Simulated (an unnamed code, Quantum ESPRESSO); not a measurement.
## Ga1-xAlxAs: cell size against composition

Does the cell follow a straight line between the end members?

Calculated with the unnamed code, PBEsol, PAW files of the set soft_1, cutoff 600 eV, Fermi–Dirac smearing 0.02 eV, k-mesh 4×4×4, no spin polarisation, no spin-orbit coupling.

Each composition is one ordered cell of the zinc blende structure with 8 sites to fill (x is the share of Al on the Ga sites), chosen so that its near-neighbour pairs are as close to random as the cell allows, with cell and atoms relaxed. The cell at x = 0.125: a = 8.0065 Å, b = 8.0065 Å, c = 8.0065 Å, α = 60.00°, β = 60.00°, γ = 60.00°.

```
atom       x       y       z
  As  0.3750  0.3750  0.3750
  As  0.3750  0.3750  0.8750
  As  0.3750  0.8750  0.3750
  As  0.3750  0.8750  0.8750
  As  0.8750  0.3750  0.3750
  As  0.8750  0.3750  0.8750
  As  0.8750  0.8750  0.3750
  As  0.8750  0.8750  0.8750
  Ga  0.9998  0.9998  0.5002
  Ga  0.9998  0.5002  0.9998
  Ga  0.9998  0.5002  0.5002
  Ga  0.5002  0.9998  0.9998
  Ga  0.5002  0.9998  0.5002
  Ga  0.5002  0.5002  0.9998
  Ga  0.5000  0.5000  0.5000
  Al  0.0000  0.0000  0.0000
```

| x | formula | space group | volume for each atom (Å³) |
| --- | --- | --- | --- |
| 0 | GaAs | F-43m | 22.654 |
| 0.125 | AlGa7As8 | F-43m | 22.683 |
| 0.375 | Al3Ga5As8 | R3m | 22.736 |
| 0.5 | AlGaAs2 | Ima2 | 22.760 |
| 0.625 | Al5Ga3As8 | R3m | 22.782 |
| 0.75 | Al3GaAs4 | Amm2 | 22.803 |
| 0.875 | Al7GaAs8 | F-43m | 22.822 |
| 1 | AlAs | F-43m | 22.840 |

**Question.** Fit the trend and give the value at x = 0.25, a row left out above.

The law is y = (1 − x) y0 + x y1 − b x(1 − x). With w = x(1 − x) and δ the distance of each inner row from the straight line, b = −Σδw/Σw².

```
    x       w      δ
0.125  0.1094  0.006
0.375  0.2344  0.012
  0.5  0.2500  0.013
0.625  0.2344  0.012
 0.75  0.1875  0.010
0.875  0.1094  0.005
```

Σδw = 0.01186 and Σw² = 0.2314, so b = −0.051 Å³. At x = 0.25 the law gives 22.710 Å³. The run itself gives 22.710 Å³, so the estimate misses by 0.000 Å³, a rounding's worth.

At x = 0.5 the bowing term is 0.06 % of the value there, against 0.8 % between the ends, so the straight line holds well.

One small ordered cell stands for each composition, so a random alloy may differ.

The same fit over all rows at other levels or in other programs gives b = −0.062 Å³ with PBEsol (Quantum ESPRESSO, GBRV).

Wall times in the study that this comes from, which may hold more runs than are used here (PBEsol, 16 atoms, k-mesh 4×4×4), on shared hosts:

| program | run | formula | cutoff | hardware | runs | wall time |
| --- | --- | --- | --- | --- | --- | --- |
| unnamed code | cell relaxation and bands | GaAs | 600 eV | 4 threads of Intel Xeon Platinum 8375C at 2.90GHz (Ice Lake) | 1 | 89 s |
| unnamed code | cell relaxation and bands | AlGa7As8 | 600 eV | 4 threads of Intel Xeon Platinum 8581C at 2.30GHz (Emerald Rapids) | 1 | 68 s |
| unnamed code | cell relaxation and bands | AlGa3As4; Al3Ga5As8 | 600 eV | 4 threads of Arm Neoverse V1 | 2 | 3.6 to 3.8 min each |
| unnamed code | cell relaxation and bands | AlGaAs2 | 600 eV | 4 threads of Intel Xeon at 2.80GHz (Skylake/Cascade Lake) | 1 | 2.6 min |
| unnamed code | cell relaxation and bands | Al5Ga3As8 | 600 eV | 4 threads of AMD EPYC 9B14 (Zen 4) | 1 | 77 s |
| unnamed code | cell relaxation and bands | Al3GaAs4; AlAs | 600 eV | 4 threads of Arm Neoverse N1 | 2 | 2.1 to 5.4 min each |
| unnamed code | cell relaxation and bands | Al7GaAs8 | 600 eV | 4 threads of Intel Xeon Platinum 8581C at 2.10GHz (Emerald Rapids) | 1 | 41 s |

[Logs are printed without paths, hosts, clocks, repeated set-up lines and the standing remarks that a program may print on its own settings, such as how far it seeks lower states.]

[This study's Quantum ESPRESSO runs used version 7.5.]
